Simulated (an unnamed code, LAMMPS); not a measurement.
# Amorphous Si0.7Ge0.3 (120 atoms): geometry optimisation, part 2 of 2

Aim: bring amorphous Si0.7Ge0.3 (120 atoms) to a nearby minimum of the energy and see what moves.

unnamed code; Kohn-Sham DFT, RPBE, PAW (set soft_2), plane waves.

The cell: 84 Si and 36 Ge. The quench rate of 10 K/ps far exceeds what a furnace or splat quench reaches. The starting topology of bonds comes from the classical model. The Brillouin zone is sampled at Γ only, in a cell whose shortest periodic width is 14 Å.

So far. Step 4 (Relaxation): The relaxation changed the energy by -17.4 meV/atom, and atoms moved by 0.17 Å r.m.s., 0.64 Å at most.

## Step 5: Structure statistics after relaxation

Bonds before and after, by the cutoffs listed below:

```csv
pair,bonds before,bonds after,mean before (Å),mean after (Å),spread before (Å),spread after (Å)
Si-Si,119,119,2.401,2.395,0.062,0.066
Si-Ge,105,104,2.466,2.481,0.072,0.084
Ge-Ge,22,21,2.503,2.506,0.107,0.069
```

Density 3.16 g/cm³, 21.76 Å³ an atom.

Pair distribution functions g(r), in bins of 0.2 Å:

```csv
r (Å),total,Si-Si,Si-Ge,Ge-Ge
2.20,0.06,0.11,0.00,0.00
2.40,4.82,5.63,4.28,2.92
2.60,0.93,0.32,1.36,2.23
2.80,0.12,0.04,0.18,0.22
3.00,0.10,0.06,0.11,0.19
3.20,0.11,0.14,0.10,0.00
3.40,0.46,0.40,0.47,0.68
3.60,1.10,1.08,1.19,0.85
3.80,1.95,2.08,1.93,1.33
4.00,1.83,1.92,1.79,1.59
4.20,1.46,1.52,1.22,2.28
4.40,1.06,1.02,1.07,1.15
4.60,0.78,0.80,0.83,0.45
4.80,0.81,0.53,1.15,0.76
5.00,0.80,0.79,0.87,0.52
5.20,0.85,0.83,0.85,1.00
5.40,0.86,0.97,0.78,0.66
5.60,1.06,1.08,1.01,1.17
5.80,1.16,1.17,1.16,1.05
6.00,1.09,1.15,1.10,0.75
6.20,0.87,0.81,0.94,0.87
6.40,0.83,0.75,0.89,1.02
6.60,0.90,0.95,0.82,0.95
6.80,0.96,0.92,1.04,0.80
```

Bonds by pair of elements; cutoffs follow the first minimum of g(r), held within bounds set by covalent radii, and pairs that aren't listed don't count as bonded:

```csv
pair A-B,cutoff (Å),bonds,mean length (Å),spread (Å),shortest (Å),B about A,A about B
Si-Si,2.88,119,2.40,0.066,2.30,2.83,2.83
Si-Ge,2.93,104,2.48,0.084,2.35,1.24,2.89
Ge-Ge,2.83,21,2.51,0.069,2.40,1.17,1.17
```

How many atoms have how many bonded neighbours:

```csv
element,mean,3,4,5
Ge,4.06,2,30,4
Si,4.07,1,76,7
```

Bond angles, per cent of each kind in bins of 5°:

```csv
angle (°),Si-Si-Si,Ge-Si-Si,Si-Ge-Si,Ge-Ge-Si,Ge-Si-Ge
55–60,0.0,1.4,1.8,0.0,0.0
60–65,0.0,0.5,0.9,0.0,0.0
65–70,0.0,0.9,0.0,0.0,0.0
70–75,0.4,0.9,2.6,1.0,0.0
75–80,0.0,0.0,0.0,1.0,0.0
80–85,1.9,0.9,0.0,1.0,3.8
85–90,2.3,3.2,1.8,2.1,1.9
90–95,5.0,9.6,5.3,6.2,3.8
95–100,10.1,8.7,12.4,14.6,11.3
100–105,15.9,17.9,14.2,18.8,13.2
105–110,17.8,14.2,15.9,19.8,18.9
110–115,15.1,15.1,13.3,9.4,17.0
115–120,15.5,11.0,9.7,13.5,11.3
120–125,7.8,6.9,10.6,5.2,13.2
125–130,3.5,3.7,5.3,0.0,3.8
130–135,1.9,2.3,3.5,5.2,0.0
135–140,1.9,0.9,0.0,1.0,0.0
140–145,0.0,0.5,0.9,1.0,0.0
145–150,0.0,0.5,0.9,0.0,1.9
150–155,0.0,0.9,0.0,0.0,0.0
155–160,0.4,0.0,0.0,0.0,0.0
160–165,0.4,0.0,0.9,0.0,0.0
```

Bond angles (no mean is given where the spread exceeds 20°):

```csv
angle,count,mean (°),spread (°)
Si-Si-Si,258,110,12
Ge-Si-Si,218,107,15.1
Si-Ge-Si,113,108,16
Ge-Ge-Si,96,107,12.3
Ge-Si-Ge,53,109,11.7
```

Bond length by coordination (bonds to H left out):

```csv
element,coordination,atoms,mean bond length (Å)
Ge,3,2,2.46
Ge,4,30,2.48
Ge,5,4,2.56
Si,3,1,2.56
Si,4,76,2.41
Si,5,7,2.52
```

Rings of the network by King's shortest-path rule, up to 12 atoms, one path for each pair of neighbours; H, halogens, alkali and alkaline-earth atoms are left out, and the last column divides by all other atoms, bonded or not:

```csv
ring size (atoms),rings,per network atom
3,3,0.025
4,5,0.042
5,68,0.567
6,91,0.758
7,51,0.425
8,6,0.05
```

For some of the pairs, g(r) has its first main peak near 2.4 Å (Si-Si), 2.5 Å (Si-Ge) and 2.5 Å (Ge-Ge). With the cutoffs above, 83 % of Ge atoms have 4 and 90 % of Si atoms have 4 bonded neighbours. The Si-Si-Si angle averages 110° with a spread of 12°. Rings of 6 atoms are the most common (41 % of those counted); sizes run from 3 to 8.

## Step 6: Single point at the relaxed geometry

One more single point at the end of the walk gives the fuller output and checks the residual forces.

input.yaml

```yaml
crystal:
  lattice:
    - [13.7704, 0.0, 0.0]
    - [0.0, 13.7704, 0.0]
    - [0.0, 0.0, 13.7704]
  atoms:
    - { symbol: Si, position: [0.67662, 0.75171, 0.58477] }
    - { symbol: Si, position: [0.89999, 0.45136, 0.98365] }
    - { symbol: Si, position: [0.92732, 0.34744, 0.65191] }
    - { symbol: Si, position: [0.89354, 0.43009, 0.16018] }
    - { symbol: Si, position: [0.90872, 0.65899, 0.72564] }
    - { symbol: Si, position: [0.88996, 0.97654, 0.50139] }
    - { symbol: Si, position: [0.11436, 0.81239, 0.56508] }
    - { symbol: Si, position: [0.33531, 0.98967, 0.64746] }
    - { symbol: Si, position: [0.82709, 0.88281, 0.90711] }
    - { symbol: Si, position: [0.32413, 0.92581, 0.16811] }
    - { symbol: Si, position: [0.72361, 0.75462, 0.40837] }
    - { symbol: Si, position: [0.48971, 0.62769, 0.49764] }
    - { symbol: Si, position: [0.64372, 0.39684, 0.1463] }
    - { symbol: Si, position: [0.46075, 0.69852, 0.2351] }
    - { symbol: Si, position: [0.23377, 0.30413, 0.14954] }
    - { symbol: Si, position: [0.1017, 0.91537, 0.88385] }
    - { symbol: Si, position: [0.44536, 0.41438, 0.94808] }
    - { symbol: Si, position: [0.75228, 0.92477, 0.41165] }
    - { symbol: Si, position: [0.75118, 0.49061, 0.23749] }
    - { symbol: Si, position: [0.62213, 0.89387, 0.15161] }
    - { symbol: Si, position: [0.15814, 0.4545, 0.15092] }
    - { symbol: Si, position: [0.87077, 0.52651, 0.47627] }
    - { symbol: Si, position: [0.24961, 0.07842, 0.37458] }
    - { symbol: Si, position: [0.88636, 0.69399, 0.43181] }
    - { symbol: Si, position: [0.4801, 0.95647, 0.23322] }
    - { symbol: Si, position: [0.1033, 0.64987, 0.97258] }
    - { symbol: Si, position: [0.91804, 0.05032, 0.66653] }
    - { symbol: Si, position: [0.14106, 0.24007, 0.54032] }
    - { symbol: Si, position: [0.12651, 0.0801, 0.48971] }
    - { symbol: Si, position: [0.28679, 0.05706, 0.06272] }
    - { symbol: Si, position: [0.07157, 0.79463, 0.20187] }
    - { symbol: Si, position: [0.90654, 0.22347, 0.3786] }
    - { symbol: Si, position: [0.1869, 0.69979, 0.11455] }
    - { symbol: Si, position: [0.99239, 0.31304, 0.49674] }
    - { symbol: Si, position: [0.57065, 0.85636, 0.84761] }
    - { symbol: Si, position: [0.32942, 0.53528, 0.91203] }
    - { symbol: Si, position: [0.00282, 0.14495, 0.14242] }
    - { symbol: Si, position: [0.98136, 0.07034, 0.39817] }
    - { symbol: Si, position: [0.58633, 0.47623, 0.49156] }
    - { symbol: Si, position: [0.90453, 0.72373, 0.15579] }
    - { symbol: Si, position: [0.93595, 0.13028, 0.9817] }
    - { symbol: Si, position: [0.36516, 0.37614, 0.68671] }
    - { symbol: Si, position: [0.53276, 0.75461, 0.38372] }
    - { symbol: Si, position: [0.61822, 0.99191, 0.49158] }
    - { symbol: Si, position: [0.33231, 0.53881, 0.73599] }
    - { symbol: Si, position: [0.41359, 0.53531, 0.2661] }
    - { symbol: Si, position: [0.63674, 0.16356, 0.51795] }
    - { symbol: Si, position: [0.61281, 0.63662, 0.70117] }
    - { symbol: Si, position: [0.47381, 0.15032, 0.87902] }
    - { symbol: Si, position: [0.33508, 0.07197, 0.80256] }
    - { symbol: Si, position: [0.95269, 0.82259, 0.52285] }
    - { symbol: Si, position: [0.96011, 0.95803, 0.98034] }
    - { symbol: Si, position: [0.47874, 0.21586, 0.4811] }
    - { symbol: Si, position: [0.25441, 0.575, 0.21579] }
    - { symbol: Si, position: [0.16871, 0.96565, 0.61224] }
    - { symbol: Si, position: [0.4185, 0.83461, 0.66128] }
    - { symbol: Si, position: [0.37107, 0.52422, 0.43335] }
    - { symbol: Si, position: [0.68716, 0.14329, 0.24591] }
    - { symbol: Si, position: [0.07958, 0.21871, 0.93164] }
    - { symbol: Si, position: [0.01885, 0.4587, 0.4175] }
    - { symbol: Si, position: [0.74684, 0.24975, 0.1321] }
    - { symbol: Si, position: [0.48629, 0.38606, 0.21239] }
    - { symbol: Si, position: [0.02177, 0.49652, 0.24664] }
    - { symbol: Si, position: [0.77221, 0.20742, 0.96553] }
    - { symbol: Si, position: [0.81893, 0.93848, 0.747] }
    - { symbol: Si, position: [0.16882, 0.4932, 0.98023] }
    - { symbol: Si, position: [0.38951, 0.32798, 0.08338] }
    - { symbol: Si, position: [0.34643, 0.76217, 0.1115] }
    - { symbol: Si, position: [0.64716, 0.33593, 0.75515] }
    - { symbol: Si, position: [0.0234, 0.00717, 0.24548] }
    - { symbol: Si, position: [0.8384, 0.71304, 0.87599] }
    - { symbol: Si, position: [0.58263, 0.89267, 0.63494] }
    - { symbol: Si, position: [0.48662, 0.92968, 0.40188] }
    - { symbol: Si, position: [0.66582, 0.70864, 0.8453] }
    - { symbol: Si, position: [0.15743, 0.17373, 0.07639] }
    - { symbol: Si, position: [0.44641, 0.65575, 0.66516] }
    - { symbol: Si, position: [0.90537, 0.2679, 0.21098] }
    - { symbol: Si, position: [0.60713, 0.46176, 0.99208] }
    [... 36 atom lines left out ...]
    - { symbol: Ge, position: [0.18769, 0.9288, 0.28265] }
    - { symbol: Ge, position: [0.6633, 0.92929, 0.98138] }
    - { symbol: Ge, position: [0.74902, 0.66894, 0.24283] }
    - { symbol: Ge, position: [0.57941, 0.63954, 0.98297] }
    - { symbol: Ge, position: [0.84551, 0.50596, 0.64836] }
    - { symbol: Ge, position: [0.08311, 0.69487, 0.69527] }
kpoints:
  mp_grid: { grid: [1, 1, 1] }
hamiltonian:
  xc: rpbe
scf:
  occupations: { method: gaussian, width: 0.025 }
output:
  forces: true
  stress: true
  populations: true
  dos:
    method: { smearing: { sigma: 0.15 } }
    de: 0.1
    projected: { site_lists: { Ge: [Ge], Si: [Si] } }
  eigenvalues: true
  write_density: true
  write_potential: true
  volumetric_format: npy
```

On the command line:

```console
$ dft run input.yaml --threads 4 --pin off --max-ram 8192MiB --backend cpu --events-out ev --progress --plain --runs-dir out
```

Numbers of over 12 decimals in the logs are rounded to 6 here.

The log of the run:

```text
[...]
Crystal: 120 atoms, lattice volume = 2611.197 Å³
Basis set: ecut = 420 eV, 50883 PW (Γ), exchange–correlation on 192×192×192 points (8 copies of the dense FFT grid, shifted against one another)
Bands: 540, of which v1, the nominal top of the filled ones, is band 420 counted from 1 (419 counted from 0)
Symmetry: 1 space group operations
[...]
k-points: 1
[...]
SCF iter   1: F=—  HF=-208466.392553 eV  |F-HF|=—  |Δ(HF+E_count)|=         —  Δρ=3.79e-3  dr2=9.02e-1  ethr=1.77e-3  ⟨swp⟩=6.0  Hψ=2177  notcnv=0  defer=33
[...]
SCF iter  13: F=-208466.289573 eV  HF=-208466.289573 eV  |F-HF|=1.34e-8  |Δ(HF+E_count)|=   1.55e-7  Δρ=6.47e-7  dr2=5.08e-8  ethr=1.19e-11  ⟨swp⟩=16.0  Hψ=4120  notcnv=0
SCF 1 converged in 13 iterations: F = -208466.289573 eV  dr2 = 5.08e-8
[...]
SCF converged after 13 iterations
Free energy (F): -208466.289573 eV
[...]
Internal energy: -208466.289474 eV  (E = F + TS)
E sigma→0 (E₀):  -208466.289523 eV
Entropy (-TS):   -0.000099 eV (-0.001 meV/atom)
Fermi energy:    6.672595 eV
[...]
--- Forces (eV/Å), atoms counted from 1 ---
  atom   1  Si     0.01440479    -0.00446478     0.00555240
  atom   2  Si     0.00008888     0.00007770    -0.00020790
  atom   3  Si    -0.00565790     0.00384721    -0.00480728
  atom   4  Si     0.00010694    -0.00340168    -0.00207392
  atom   5  Si    -0.00386083     0.00173380    -0.00201680
  atom   6  Si     0.00177162    -0.00125426     0.00192017
  atom   7  Si     0.00480587     0.01041944     0.00648840
  atom   8  Si     0.00153797     0.00034383    -0.00216374
  atom   9  Si     0.00422492     0.00253134    -0.00250491
  atom  10  Si     0.00078200     0.00127878    -0.00440403
  atom  11  Si    -0.00316832     0.00465939    -0.00066176
  atom  12  Si    -0.00050869     0.01126675     0.01283132
  atom  13  Si    -0.00311018     0.00317618     0.00100241
  atom  14  Si     0.00776204     0.00608782     0.00543590
[...]
atom 119  Ge     0.00781407     0.00173014     0.00273925
  atom 120  Ge    -0.00022724    -0.00169834    -0.00294570
  max |Σ_I F_I| component: 2.08e-5 eV/Å
--- Stress (GPa, compression-positive) ---
       -0.143752       0.186763       0.318751
        0.186763       0.553431      -0.670767
        0.318751      -0.670767       1.381191
  P = ⅓ Tr σ = 0.5970 GPa (5.970 kbar)
--- Band table (eV) ---
[...]
--- Löwdin populations: 120 sites ---
  site symbol       q [e]
     0     Si      3.9612
     1     Si      3.9330
     2     Si      3.9088
[...]
119     Ge     13.9840
  spilling = 0.005552 (of n_electrons = 840.000000)
```

Run time: 69 s. Hardware: 4 threads of Arm Neoverse V2, shared host; peak memory 3.7 GiB; 4.5 min of CPU time.

Numbers from this run:

```yaml
free_energy: -208466.2896 eV
free_energy_per_atom: -1737.2191 eV/atom
scf_cycles: 13
pressure: 0.597 GPa
r_m_s_force_component: 0.00854 eV/Å
longest_force: 0.06049 eV/Å
fermi_energy: 6.673 eV
spacing_of_highest_filled_and_lowest_empty_level: 0.1189 eV
spilling_of_the_projection: 0.005552
```

Löwdin charges by element and coordination (they lack the spilled electrons, 0.039 e an atom on average):

```csv
element,coordination,atoms,mean charge (e),spread,least,most
Ge,all,36,-0.0116,0.0352,-0.167,0.0495
Ge,3,2,-0.111,0.0559,-0.167,-0.055
Ge,4,30,-0.0041,0.0231,-0.0421,0.0495
Ge,5,4,-0.018,0.0129,-0.0367,-0.0025
Si,all,84,0.0605,0.0214,0.0236,0.139
Si,3,1,0.0768,0,0.0768,0.0768
Si,4,76,0.059,0.0198,0.0236,0.114
Si,5,7,0.0744,0.031,0.0389,0.139
```

States in the cell by windows of 0.5 eV, zero at the Fermi level; the larger projections on atomic orbitals stand beside the total:

```csv
from (eV),to (eV),total,Si p,Ge p,Si s,Ge s
-10,-9.5,15.5,3.3,1.3,6.8,3.9
-9.5,-9,21.3,4.9,1.9,9.5,4.9
-9,-8.5,21.2,5.5,2.1,9.1,4.4
-8.5,-8,16.4,4.5,1.8,7.0,2.9
-8,-7.5,13.7,4.1,1.6,5.6,2.4
-7.5,-7,11.9,3.7,1.5,4.7,1.9
-7,-6.5,15.4,5.6,1.9,5.4,2.4
-6.5,-6,17.6,6.6,2.6,5.8,2.5
-6,-5.5,14.7,6.3,2.2,4.6,1.5
-5.5,-5,18.4,8.5,3.0,5.0,1.8
-5,-4.5,14.8,7.6,2.8,3.3,1.0
-4.5,-4,17.7,11.0,4.0,1.9,0.6
-4,-3.5,29.2,19.1,7.2,1.9,0.7
-3.5,-3,34.6,22.5,9.0,2.0,0.7
-3,-2.5,35.5,23.2,9.5,1.7,0.7
-2.5,-2,36.4,23.7,10.1,1.6,0.6
-2,-1.5,34.8,22.0,10.3,1.3,0.6
-1.5,-1,27.2,17.1,8.0,1.1,0.5
-1,-0.5,18.3,10.7,6.1,0.8,0.4
-0.5,0,12.0,6.4,3.7,1.0,0.6
0,0.5,10.0,4.9,2.3,1.4,0.8
0.5,1,15.6,7.1,2.9,2.7,1.6
1,1.5,26.4,12.4,4.8,4.6,2.1
1.5,2,34.0,15.9,6.4,5.6,2.2
2,2.5,35.1,16.5,6.8,5.0,2.1
2.5,3,39.8,18.5,8.0,5.1,1.9
```

Between -26 and -10 eV lie 414 more states.

The levels nearest the highest filled one (over half full), pooled over k-points and spins:

```csv
level less the highest filled one (eV),occupation
-0.383,2
-0.324,2
-0.213,2
-0.175,2
-0.0857,2
0,2.00
0.119,0.001
0.273,0
0.335,0
0.523,0
0.554,0
0.609,0
```

Mean Löwdin charges: Ge -0.01, Si +0.06 e (they miss 0.56 % of the electrons, so they add up to more than the cell's charge). Charges this small depend on the projection, at times even in sign. Within 0.4 eV of the Fermi level the largest share is Si p (55 % of the projected weight).

Local excerpt of 13 atoms (numbers count through the whole input) about Si73, which has 5 bonded neighbours where the commonest count for Si is 4; x, y, z are measured from there.

```csv
atom,x,y,z,distance (Å),bonds,Löwdin charge (e)
Si73,0.00,0.00,0.00,0.00,5,0.08
Si25,-0.09,0.37,-2.32,2.35,4,0.04
Si44,1.81,0.86,1.24,2.35,4,0.08
Si43,0.64,-2.41,-0.25,2.51,5,0.07
Ge95,-1.56,-1.61,1.13,2.51,4,0.02
Ge91,-1.45,1.86,1.22,2.66,4,0.02
Si72,1.32,-0.51,3.21,3.51,4,0.08
Si18,3.66,-0.07,0.13,3.66,4,0.07
Ge102,0.45,2.64,-2.75,3.84,4,0.00
Si23,-3.26,2.05,-0.38,3.87,4,0.07
Si56,-0.94,-1.31,3.57,3.92,5,0.07
Si10,-2.24,-0.05,-3.22,3.92,4,0.09
Si14,-0.36,-3.18,-2.30,3.94,4,0.02
```

The column of bonds counts only the pairs Si-Si within 2.88 Å, Si-Ge within 2.93 Å, Ge-Ge within 2.83 Å; other neighbours, such as metal atoms beside each other in a compound, aren't counted, and periodic images can show an atom twice.

## Step 7: Results

| Property | Result |
| --- | --- |
| energy change in the relaxation | -17.45 meV/atom |
| r.m.s. displacement | 0.1675 Å |
| largest displacement | 0.6358 Å |
| free energy per atom | -1737.2191 eV/atom |
| pressure | 0.597 GPa |
| r.m.s. force component | 0.00854 eV/Å |
| spacing of highest filled and lowest empty level | 0.1189 eV |
| wall time of the 3 DFT runs | 6.2 min |

What this shows: Relaxation lowers the energy by 17.4 meV/atom and moves atoms by 0.17 Å r.m.s.; the r.m.s. force component goes from 0.21 to 0.0085 eV/Å. By the final cutoffs 3 of 246 bonded pairs parted and 1 joined. First to last step the energy falls by 2.093 eV; the largest move, 0.64 Å, is that of Ge107. The Si-Ge bonds change most in mean length: from 2.466 Å (spread 0.072) to 2.481 Å (spread 0.084), and their number from 105 to 104. With the cutoffs above, 83 % of Ge atoms have 4 and 90 % of Si atoms have 4 bonded neighbours. The highest filled and lowest empty levels lie only 0.12 eV apart (at Γ alone), which on so few k-points needn't be a gap.

What to keep in mind: The network of bonds at the start is that of the classical potential that made the cell; in DFT 3 of its 246 bonded pairs passed out of the cutoffs and 1 came within them.

[Logs are printed without paths, hosts, clocks, repeated set-up lines and the standing remarks that a program may print on its own settings, such as how far it seeks lower states.]

[Hosts, paths, dates, database ids (printed as entryN), source tags and the programs' standing remarks are cut or masked in the printed files.]
